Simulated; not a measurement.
## Band gap of NiS2 (pentagonal sheet) from density functionals to GW

Aim: the gap of NiS2 (pentagonal sheet) at several levels of theory on one structure, with the time that each takes.

Main program and level: unnamed code; density functionals, hybrids and G0W0, plane waves, PAW.

In doubt: one-shot GW on d or f shells is unsure (step 6), so the values of those runs are not to be relied on.

## Step 1: The structure

The cell holds 6 atoms: 2 Ni and 4 S. Cell: a = 5.219 Å, b = 5.330 Å, c = 25.500 Å, α = 90.0°, β = 90.0°, γ = 90.0°. Vacuum lies along c.

The structure was relaxed with PBE. The runs that relaxed it are not among those shown. The default PAW set here is soft_2. Its files were made with PBE. The Coulomb interaction is cut off across the vacuum.

## Step 2: PBE on the 4×4×1 mesh

Levels along a band path and on the mesh show where this functional puts the band edges.

This step: DFT, PBE, plane waves, PAW.

input.yaml reads:

```yaml
crystal:
  lattice:
    - [5.2194619928, 0.0, 0.0]
    - [0.0, 5.3295523512, 0.0]
    - [0.0, 0.0, 25.5]
  atoms:
    - { symbol: Ni, position: [0.0, 0.0, 0.5] }
    - { symbol: Ni, position: [0.5, 0.5, 0.5] }
    - { symbol: S, position: [0.1173714194, 0.3756028485, 0.4774467022] }
    - { symbol: S, position: [0.8826285806, 0.6243971515, 0.5225532978] }
    - { symbol: S, position: [0.3826285806, 0.8756028485, 0.4774467022] }
    - { symbol: S, position: [0.6173714194, 0.1243971515, 0.5225532978] }
  periodic: [true, true, false]
kpoints:
  mp_grid: { grid: [4, 4, 1] }
  band_path:
    path: [[0, 0, 0], [0.5, 0, 0], [0.5, 0.5, 0], [0, 0.5, 0], [0, 0, 0]]
    npoints: 10
hamiltonian:
  xc: pbe
scf:
  occupations: { method: fermi_dirac, width: 0.02 }
  n_extra_bands: 6
output:
  eigenvalues: true
  write_density: true
  write_potential: true
  elf: true
  volumetric_format: npy
```

On the command line:

```console
$ dft run input.yaml --threads 8 --pin off --max-ram 17510MiB --backend cpu --events-out ev --progress --plain --runs-dir out
```

Numbers of over 12 decimals in the logs are rounded to 6 here.

The program printed:

```text
scf.n_extra_bands = 6 over 30 filled bands (N_el = 60.0): the run solves 36 bands
Engine: dft, x86_64-unknown-linux-gnu
Pseudopotentials: kind: paw
Pseudopotential: Ni, paw, valence charge 18, recommended cutoff 420 eV (normal), Ni.paw
Pseudopotential: S, paw, valence charge 6, recommended cutoff 420 eV (normal), S.paw
Functional definition: PBE
  parameter kappa = 0.804
  parameter beta = 0.066725
  exchange = pbe_x(kappa = kappa, mu = beta*pi^2/3)
  correlation = pbe_c(beta = beta)
Crystal: 6 atoms, lattice volume = 709.344 Å³
Basis set: ecut = 420 eV, 13853 PW (Γ)
Bands: 36, of which v1, the nominal top of the filled ones, is band 30 counted from 1 (29 counted from 0)
Symmetry: 4 space group operations
Space group: P21/c (ITA 14), of the structure as read, at distance tolerance 8.9e-5 Å
k-points: 9 of 16
Non-local potential: Ni, projectors of the file, l = 0: 3, l = 1: 2, l = 2: 3, l = 3: 1
Non-local potential: S, projectors of the file, l = 0: 2, l = 1: 2, l = 2: 2
PAW form: soft (Blöchl's): semilocal exchange-correlation on the pseudo side does not see the compensation charge
PAW one-centre angular grid: Ni, 590 points (default); XC on 64 Gauss nodes
PAW one-centre angular grid: S, 110 points (default); XC on 64 Gauss nodes
Initial density: superposition of atomic densities (neutral atoms: chi_scale 0, normalization atom), corrected by the library's trained network
Initial wavefunctions: pseudopotential atomic-orbital guess
Functional: x = pbe(κ = 0.804, μ = 0.219515), c = pbe(β = 0.066725)
SCF iter   1: F=—  HF=-15289.252359 eV  |F-HF|=—  |Δ(HF+E_count)|=         —  Δρ=2.95e-3  dr2=2.14e-2  ethr=1.77e-3  ⟨swp⟩=16.4  Hψ=2356  notcnv=0
preconditioner: auto → Resta (q_TF=auto, 1.808 Å⁻¹)  ε∞=2.5  [insulator: Δε(μ)=0.886 eV  Ē_g=7.581 eV  σ=0.020 eV  W_gap=1.00  n_scr=78 (ndim 8)  ℏωp=9.2 eV  f_vac=0.809  D(μ)=0.00/eV (n_scr^D=0)  ε∞_Penn≈2.5  vacuum switching on, ρ_ref=4.2e-3 e/Å³]
SCF iter   2: F=—  HF=-15289.249771 eV  |F-HF|=—  |Δ(HF+E_count)|=   2.59e-3  Δρ=2.47e-3  dr2=2.28e-2  ethr=3.57e-5  ⟨swp⟩=3.9  Hψ=899  notcnv=0  defer=16
SCF iter   3: F=—  HF=-15289.256955 eV  |F-HF|=—  |Δ(HF+E_count)|=   7.18e-3  Δρ=4.03e-3  dr2=8.78e-2  ethr=3.57e-5  ⟨swp⟩=3.2  Hψ=657  notcnv=0  defer=16  recentre
SCF iter   4: F=—  HF=-15289.247286 eV  |F-HF|=—  |Δ(HF+E_count)|=   9.67e-3  Δρ=2.00e-4  dr2=1.95e-4  ethr=3.57e-5  ⟨swp⟩=3.6  Hψ=703  notcnv=0  defer=16
SCF iter   5: F=—  HF=-15289.247446 eV  |F-HF|=—  |Δ(HF+E_count)|=   1.60e-4  Δρ=1.50e-4  dr2=9.11e-5  ethr=3.24e-7  ⟨swp⟩=3.2  Hψ=743  notcnv=0  defer=16
SCF iter   6: F=—  HF=-15289.247485 eV  |F-HF|=—  |Δ(HF+E_count)|=   3.87e-5  Δρ=1.87e-5  dr2=1.86e-6  ethr=1.52e-7  ⟨swp⟩=2.8  Hψ=534  notcnv=0  defer=16
SCF iter   7: F=—  HF=-15289.247487 eV  |F-HF|=—  |Δ(HF+E_count)|=   1.99e-6  Δρ=5.32e-6  dr2=1.58e-7  ethr=3.10e-9  ⟨swp⟩=3.0  Hψ=693  notcnv=0  defer=16
SCF iter   8: F=-15289.247487 eV  HF=-15289.247487 eV  |F-HF|=9.38e-9  |Δ(HF+E_count)|=   1.72e-7  Δρ=2.32e-6  dr2=1.68e-8  ethr=1.67e-10  ⟨swp⟩=12.3  Hψ=1192  notcnv=0
SCF 1 converged in 8 iterations: F = -15289.247487 eV  dr2 = 1.68e-8
[...]
NSCF: frozen V_eff on 41 k-points
WARN: The output density's exchange-correlation potential varies sharply where the density is thin. Do not read a vacuum level from v_tot or v_xc, or from such a field of the output density. On a cell that repeats whose density bears no net charge and no dipole along the vacuum's axis use v_es (v_loc + v_h of the components); under efield.dipole_correction with no amplitude use v_es + v_field, which holds any externa [...]
SCF converged after 8 iterations
Free energy (F): -15289.247487 eV
Harris-Foulkes:  -15289.247487 eV  (|F-HF|=9.38e-9)
Internal energy: -15289.247487 eV  (E = F + TS)
E sigma→0 (E₀):  -15289.247487 eV
Fermi energy:    -4.884059 eV
--- Per-component energies (eV) ---
  E_band       = -1697.520384
  E_kinetic    = 994.381242
  E_local      = -76550.878006  (includes V_loc(G=0)·N_el)
  E_nonlocal   = 1388.709717
  E_hartree    = 37056.903409
  E_xc         = -556.464477
  E_vxc        = -566.285904  (∫ρ·V_xc dr)
  E_paw        = -5664.269022  (= ΣΔE_a)
  E_vpaw       = -1077.238823  (= ΣTr[D̂ρ^β])
  E_aug_tail   = 0.001024  (compensation charges beyond the density's cutoff)
  E_ewald      = 28042.368627
  E_smearing   = -0.000000  (= −TS)
  E_closure    = -0.000000  (closes the sum)
  Σ components = -15289.247487   (vs F -15289.247487, Δ=0.00e0)
--- Band table (eV; the first three rows and the last of 9) ---
  k-point 0: bands = [... 26 lower, -6.1554, -5.8642, -5.7567, -5.2848, -4.0046, -3.1335, -2.7260, -2.5533, ... 2 higher]
  k-point 1: bands = [... 26 lower, -6.1585, -5.9126, -5.8049, -5.4060, -4.0981, -3.7400, -3.2140, -2.3699, ... 2 higher]
  k-point 2: bands = [... 26 lower, -6.0164, -6.0164, -5.6970, -5.6970, -4.0238, -4.0238, -3.1616, -3.1616, ... 2 higher]
  k-point 8: bands = [... 26 lower, -6.3202, -6.3202, -6.0404, -6.0404, -4.4709, -4.4709, -2.1981, -2.1981, ... 2 higher]
```

Run time: 5 s. Hardware: 8 threads of Intel Xeon 6975P-C (Granite Rapids), shared host; peak memory 1.6 GiB; 32 s of CPU time.

In the SCF lines HF is the Harris–Foulkes energy and dr2 the Hartree energy of the density residual, in eV; the loop may stop once dr2 is under the threshold and the program's other checks hold. Hψ counts applications of the Hamiltonian.

This step gave:

```yaml
filled_bands: 30
gap: 0.8139 eV
valence_top_at: Γ
conduction_bottom_at: S
least_direct_gap: 1.214 eV
cell_height: 25.5 Å
thickness_between_outer_atoms: 1.150 Å
ionisation_potential_top_face: 5.285 eV
electron_affinity_top_face: 4.471 eV
```

Over mesh and path the gap is 0.814 eV, from k = Γ to k = (0.500, 0.500, 0.000). The least direct gap found is 1.214 eV, at k = (0.300, 0.000, 0.000). The program's warnings for this run: xc potential rough in thin density.

## Step 3: PBE+SOC on the 4×4×1 mesh

This run has two-component orbitals with spin-orbit coupling.

This step: DFT, PBE with spin-orbit coupling, plane waves, PAW.

Edit input.yaml of step 2 so:

```diff
@@ -22,8 +22,7 @@
   occupations: { method: fermi_dirac, width: 0.02 }
-  n_extra_bands: 6
+  n_extra_bands: 12
+magnetization:
+  noncollinear: true
+  spin_orbit: true
 output:
   eigenvalues: true
-  write_density: true
-  write_potential: true
-  elf: true
-  volumetric_format: npy
```

The program printed:

```text
[...]
non-collinear run that drives no moment, with spin-orbit: no starting moment large enough to seed its density (crystal.atoms[].spin), no starting occupations that ask for one, no magnetisation constraint and no magnetic field, so the semilocal B_xc is pinned to zero
Crystal: 6 atoms, lattice volume = 709.344 Å³
Basis set: ecut = 420 eV, 13853 PW (Γ)
Bands: 72, of which v1, the nominal top of the filled ones, is band 60 counted from 1 (59 counted from 0)
Symmetry: 4 space group operations + 4 with time reversal
[...]
k-points: 9 of 16
Projection manifold: j_resolved (fully-relativistic pseudo-atomic orbitals)
[...]
SCF iter   1: F=—  HF=-15292.529153 eV  |F-HF|=—  |Δ(HF+E_count)|=         —  Δρ=5.17e-2  dr2=1.60e1  dr2_m=0.00e0 (ungated)  ethr=3.10e-3  |M|=0.00e0 ∫|m|=0.00e0 μB  |m|>n=0.0e0 m-floor=0.0e0 τ_xc=0.0e0  β_m=0.30  ⟨swp⟩=13.8  Hψ=2253  notcnv=0  defer=2
[...]
site 1: m = (+0.0000, +0.0000, +0.0000) μB, |m| = 0.0000 μB  (R = 0.90 Å)
  site 2: m = (+0.0000, +0.0000, +0.0000) μB, |m| = 0.0000 μB  (R = 0.88 Å)
  site 3: m = (+0.0000, +0.0000, +0.0000) μB, |m| = 0.0000 μB  (R = 0.88 Å)
  site 4: m = (+0.0000, +0.0000, +0.0000) μB, |m| = 0.0000 μB  (R = 0.88 Å)
  site 5: m = (+0.0000, +0.0000, +0.0000) μB, |m| = 0.0000 μB  (R = 0.88 Å)
Free energy (F): -15289.889929 eV
[...]
Internal energy: -15289.889929 eV  (E = F + TS)
E sigma→0 (E₀):  -15289.889929 eV
Fermi energy:    -4.882306 eV
[...]
--- Band table (eV; the first three rows and the last of 9) ---
  k-point 0: bands = [... 56 lower, -5.7437, -5.7437, -5.2799, -5.2799, -4.0040, -4.0040, -3.1339, -3.1339, ... 8 higher]
  k-point 1: bands = [... 56 lower, -5.7942, -5.7942, -5.4000, -5.4000, -4.0983, -4.0983, -3.7391, -3.7391, ... 8 higher]
  k-point 2: bands = [... 56 lower, -5.6900, -5.6900, -5.6900, -5.6900, -4.0233, -4.0233, -4.0233, -4.0233, ... 8 higher]
  k-point 8: bands = [... 56 lower, -6.0607, -6.0607, -5.9956, -5.9956, -4.4802, -4.4802, -4.4588, -4.4588, ... 8 higher]
[key lines of the parts left out:]
SCF converged after 11 iterations
Magnetization: |M| = 0.0000 μB,  M = (+0.0000, +0.0000, +0.0000) μB
```

It took 39 s on 8 threads; peak memory 5.2 GiB.

Numbers from this step:

```yaml
filled_bands: 60
gap: 0.7998 eV
valence_top_at: Γ
conduction_bottom_at: S
least_direct_gap: 1.211 eV
cell_height: 25.5 Å
thickness_between_outer_atoms: 1.150 Å
ionisation_potential_top_face: 5.280 eV
electron_affinity_top_face: 4.480 eV
```

Over mesh and path the gap is 0.800 eV, from k = Γ to k = (0.500, 0.500, 0.000). The least direct gap found is 1.211 eV, at k = (0.300, 0.000, 0.000). PBE+SOC against PBE: 0.800 − 0.814 = −0.014 eV, with the same mesh, set of files (read in its fully relativistic form for the spin-orbit run) and cutoff, and both edges at the same k points.

## Step 4: HSE06 on the 2×2×1 mesh

HSE06 mixes in a quarter of exact exchange at short range.

This step: DFT, HSE06, plane waves, PAW.

Edit input.yaml of step 3 so:

```diff
@@ -14,15 +14,22 @@
 kpoints:
-  mp_grid: { grid: [4, 4, 1] }
+  mp_grid: { grid: [2, 2, 1] }
   band_path:
-    path: [[0, 0, 0], [0.5, 0, 0], [0.5, 0.5, 0], [0, 0.5, 0], [0, 0, 0]]
-    npoints: 10
+    path:
+      - [0.0, 0.0, 0.0]
+      - [0.5, 0.0, 0.0]
+      - [0.5, 0.5, 0.0]
+      - [0.0, 0.5, 0.0]
+      - [0.3, 0.0, 0.0]
+    npoints: 1
 hamiltonian:
-  xc: pbe
+  xc: hse06
 scf:
-  occupations: { method: fermi_dirac, width: 0.02 }
-  n_extra_bands: 12
-magnetization:
-  noncollinear: true
-  spin_orbit: true
+  occupations: { method: fixed }
+  n_extra_bands: 6
+  convergence: { dr2_threshold: 1.0e-10 }
 output:
   eigenvalues: true
+  write_density: true
+  write_potential: true
+  elf: true
+  volumetric_format: npy
```

The program printed:

```text
[...]
exact exchange: scf.exx.singularity resolves to wigner_seitz, which cuts the screened interaction at the faces of the exchange supercell's Wigner-Seitz cell, so that each pair interacts once, at the shortest of its separations (the periodic images that this leaves out come, for a point-like exchange hole, to about 0.003 eV on a filled level). The cut falls within the interaction's reach, and what an exchange supercel [...]
[...]
--- Band table (eV) ---
  k-point 0: bands = [... 26 lower, -7.7672, -7.3965, -6.8934, -6.4229, -3.6444, -2.5494, -2.1526, -1.9562, ... 2 higher]
  k-point 1: bands = [... 26 lower, -7.5323, -7.5323, -6.6983, -6.6983, -3.3913, -3.3913, -2.6376, -2.6376, ... 2 higher]
  k-point 2: bands = [... 26 lower, -7.6556, -7.6556, -6.5619, -6.5619, -3.4166, -3.4166, -2.1403, -2.1403, ... 2 higher]
  k-point 3: bands = [... 26 lower, -7.6337, -7.6337, -7.1087, -7.1087, -3.8782, -3.8782, -1.6125, -1.6125, ... 2 higher]
  the weakly bound empty levels are not read free of the cell's end (exact_exchange)
[key lines of the parts left out:]
Free energy (F): -15287.914990 eV
Fermi energy:    -6.422904 eV
```

Run time: 39 s. Hardware: 8 threads; peak memory 1.7 GiB; 4.3 min of CPU time.

This step gave:

```
gap                             : 2.460 eV
valence top at                  : k = (0.300, 0.000, 0.000)
conduction bottom at            : S
least direct gap                : 2.680 eV
ionisation potential (top face) : 6.338 eV
electron affinity (top face)    : 3.878 eV
exact-exchange fraction         : 0.25
```

Over mesh and listed points the gap is 2.460 eV, from k = (0.300, 0.000, 0.000) to k = (0.500, 0.500, 0.000). The least direct gap found is 2.680 eV, at k = (0.300, 0.000, 0.000). On the 2×2×1 mesh alone the same run gives 2.545 eV, so that mesh misses an edge of HSE06: 2.545 − 2.460 = +0.085 eV. HSE06 against PBE: 2.460 − 0.814 = +1.646 eV. The runs also differ in mesh (4×4×1 and 2×2×1), and the valence top lies at another k point, so how much of this comes from the functional alone is not known. The program's warnings for this run: xc potential rough in thin density.

## Step 5: PBE0 on the 2×2×1 mesh

PBE0 mixes in a quarter of exact exchange at all distances.

This step: DFT, PBE0, plane waves, PAW.

Edit input.yaml of step 4 so:

```diff
@@ -24,3 +24,3 @@
 hamiltonian:
-  xc: hse06
+  xc: pbe0
 scf:
@@ -28,3 +28,2 @@
   n_extra_bands: 6
-  convergence: { dr2_threshold: 1.0e-10 }
 output:
```

The program printed:

```text
[...]
Crystal: 6 atoms, lattice volume = 709.344 Å³
Basis set: ecut = 420 eV, 13853 PW (Γ)
Bands: 36, of which v1, the nominal top of the filled ones, is band 30 counted from 1 (29 counted from 0)
Symmetry: 4 space group operations
[...]
k-points: 4
[...]
SCF iter   1: F=—  HF=-15289.147560 eV  |F-HF|=—  |Δ(HF+E_count)|=         —  Δρ=3.48e-3  dr2=3.19e-2  ethr=1.77e-3  ⟨swp⟩=11.5  Hψ=821  notcnv=0
[...]
--- Band table (eV) ---
  k-point 0: bands = [... 26 lower, -8.1886, -7.8172, -7.2908, -6.8250, -3.2792, -2.1729, -1.7847, -1.5832, ... 2 higher]
  k-point 1: bands = [... 26 lower, -7.9520, -7.9520, -7.0931, -7.0931, -3.0243, -3.0243, -2.2670, -2.2670, ... 2 higher]
  k-point 2: bands = [... 26 lower, -8.0788, -8.0788, -6.9538, -6.9538, -3.0501, -3.0501, -1.7647, -1.7647, ... 2 higher]
  k-point 3: bands = [... 26 lower, -8.0576, -8.0576, -7.4971, -7.4971, -3.5142, -3.5142, -1.2312, -1.2312, ... 2 higher]
  the weakly bound empty levels are not read free of the cell's end (exact_exchange)
[key lines of the parts left out:]
Free energy (F): -15288.965297 eV
Fermi energy:    -6.824955 eV
```

Elapsed: 72 s, on 8 threads; peak memory 1.6 GiB; 6.2 min of CPU time.

This step gave:

| Property | Result |
| --- | --- |
| gap | 3.192 eV |
| valence top at | k = (0.300, 0.000, 0.000) |
| conduction bottom at | S |
| least direct gap | 3.401 eV |
| ionisation potential (top face) | 6.707 eV |
| electron affinity (top face) | 3.514 eV |
| exact-exchange fraction | 0.25 |

Over mesh and listed points the gap is 3.192 eV, from k = (0.300, 0.000, 0.000) to k = (0.500, 0.500, 0.000). The least direct gap found is 3.401 eV, at k = (0.300, 0.000, 0.000). On the 2×2×1 mesh alone the same run gives 3.311 eV, so that mesh misses an edge of PBE0: 3.311 − 3.192 = +0.119 eV. PBE0 against HSE06: 3.192 − 2.460 = +0.732 eV, with the same mesh, files and cutoff, and both edges at the same k points. The program's warnings for this run: xc potential rough in thin density.

## Step 6: G0W0@PBE, 4×4×1 mesh, 844 empty bands, screening to 65 eV

G0W0 replaces the xc potential by a self-energy built once from the orbitals of the start. Levels are corrected in the window of bands that the input names, at points of the mesh.

This step: G0W0 on PBE, plane waves, PAW.

input.yaml reads:

```yaml
crystal:
  lattice:
    - [5.2194619928, 0.0, 0.0]
    - [0.0, 5.3295523512, 0.0]
    - [0.0, 0.0, 25.5]
  atoms:
    - { symbol: Ni, position: [0.0, 0.0, 0.5] }
    - { symbol: Ni, position: [0.5, 0.5, 0.5] }
    - { symbol: S, position: [0.1173714194, 0.3756028485, 0.4774467022] }
    - { symbol: S, position: [0.8826285806, 0.6243971515, 0.5225532978] }
    - { symbol: S, position: [0.3826285806, 0.8756028485, 0.4774467022] }
    - { symbol: S, position: [0.6173714194, 0.1243971515, 0.5225532978] }
  periodic: [true, true, false]
kpoints:
  mp_grid: { grid: [4, 4, 1] }
hamiltonian:
  xc: pbe
scf:
  occupations: { method: fixed }
  convergence: { dr2_threshold: 1.0e-10 }
gw:
  n_empty_bands: 844
  ecut_chi: 65.0
  qp_bands: [v2, c2]
  qp_kpoints: band_edges
  screening: { model: contour_deformation }
```

The program printed:

```text
[...]
Crystal: 6 atoms, lattice volume = 709.344 Å³
Basis set: ecut = 420 eV, 13853 PW (Γ)
Bands: 36, of which v1, the nominal top of the filled ones, is band 30 counted from 1 (29 counted from 0)
Symmetry: 4 space group operations
[...]
k-points: 9 of 16
[...]
7    32     -4.0814   -22.2271    -2.8492   -25.9740  0.6443    -3.1125    -3.1836  root
     8    29     -6.0403   -39.3230     7.7345   -31.4926  0.5627    -6.1369    -6.1362  root ?
     8    30     -6.0403   -39.3230     7.7345   -31.4926  0.5627    -6.1369    -6.1362  root ?
     8    31     -4.4709   -26.1091    -2.0091   -29.0753  0.6431    -3.4536    -3.5138  root
     8    32     -4.4709   -26.1091    -2.0091   -29.0753  0.6431    -3.4536    -3.5138  root
[key lines of the parts left out:]
SCF converged after 11 iterations
Free energy (F): -15289.247487 eV
Fermi energy:    -5.284783 eV
```

Elapsed: 4.3 min, on 8 threads; peak memory 13 GiB.

Numbers from this step:

```yaml
bands_summed: 874
plane_waves_in_the_screening_matrix: 853
g0w0_gap_over_the_corrected_points: 1.928 eV
k_of_the_valence_top: 0, 0, 0
k_of_the_conduction_bottom: -0.5, -0.5, 0
starting_gap_on_the_mesh: 0.8139 eV
z_at_the_valence_top: 0.6146
z_at_the_conduction_bottom: 0.6431
least_direct_g0w0_gap_over_the_corrected_points: 2.205 eV
```

Over all 9 irreducible mesh points the G0W0 gap is 1.928 eV, from k = Γ to k = (-0.500, -0.500, 0.000). The PBE gap of this run on the mesh is 0.814 eV. The two states that bound the G0W0 gap lie that far apart at the start, so the correction of the gap is 1.928 − 0.814 = +1.114 eV. The program marks 8 of the 36 corrected levels as in doubt (Z under floor), neither edge state among them.

[end of part 1 of 2]

[Paths, hosts, dates, memory and timing lines, banners, echoed tables and standing remarks are left out of the program output.]

[Logs are printed without paths, hosts, clocks, repeated set-up lines and the standing remarks that a program may print on its own settings, such as how far it seeks lower states.]

[Runs of the session that timed out or met a known fault of the program may be left out.]

[Cells called generated may have been cut or substituted from an entry of the Crystallography Open Database or the Materials Project.]

[Hosts, paths, dates, database ids (printed as entryN), source tags and the programs' standing remarks are cut or masked in the printed files.]
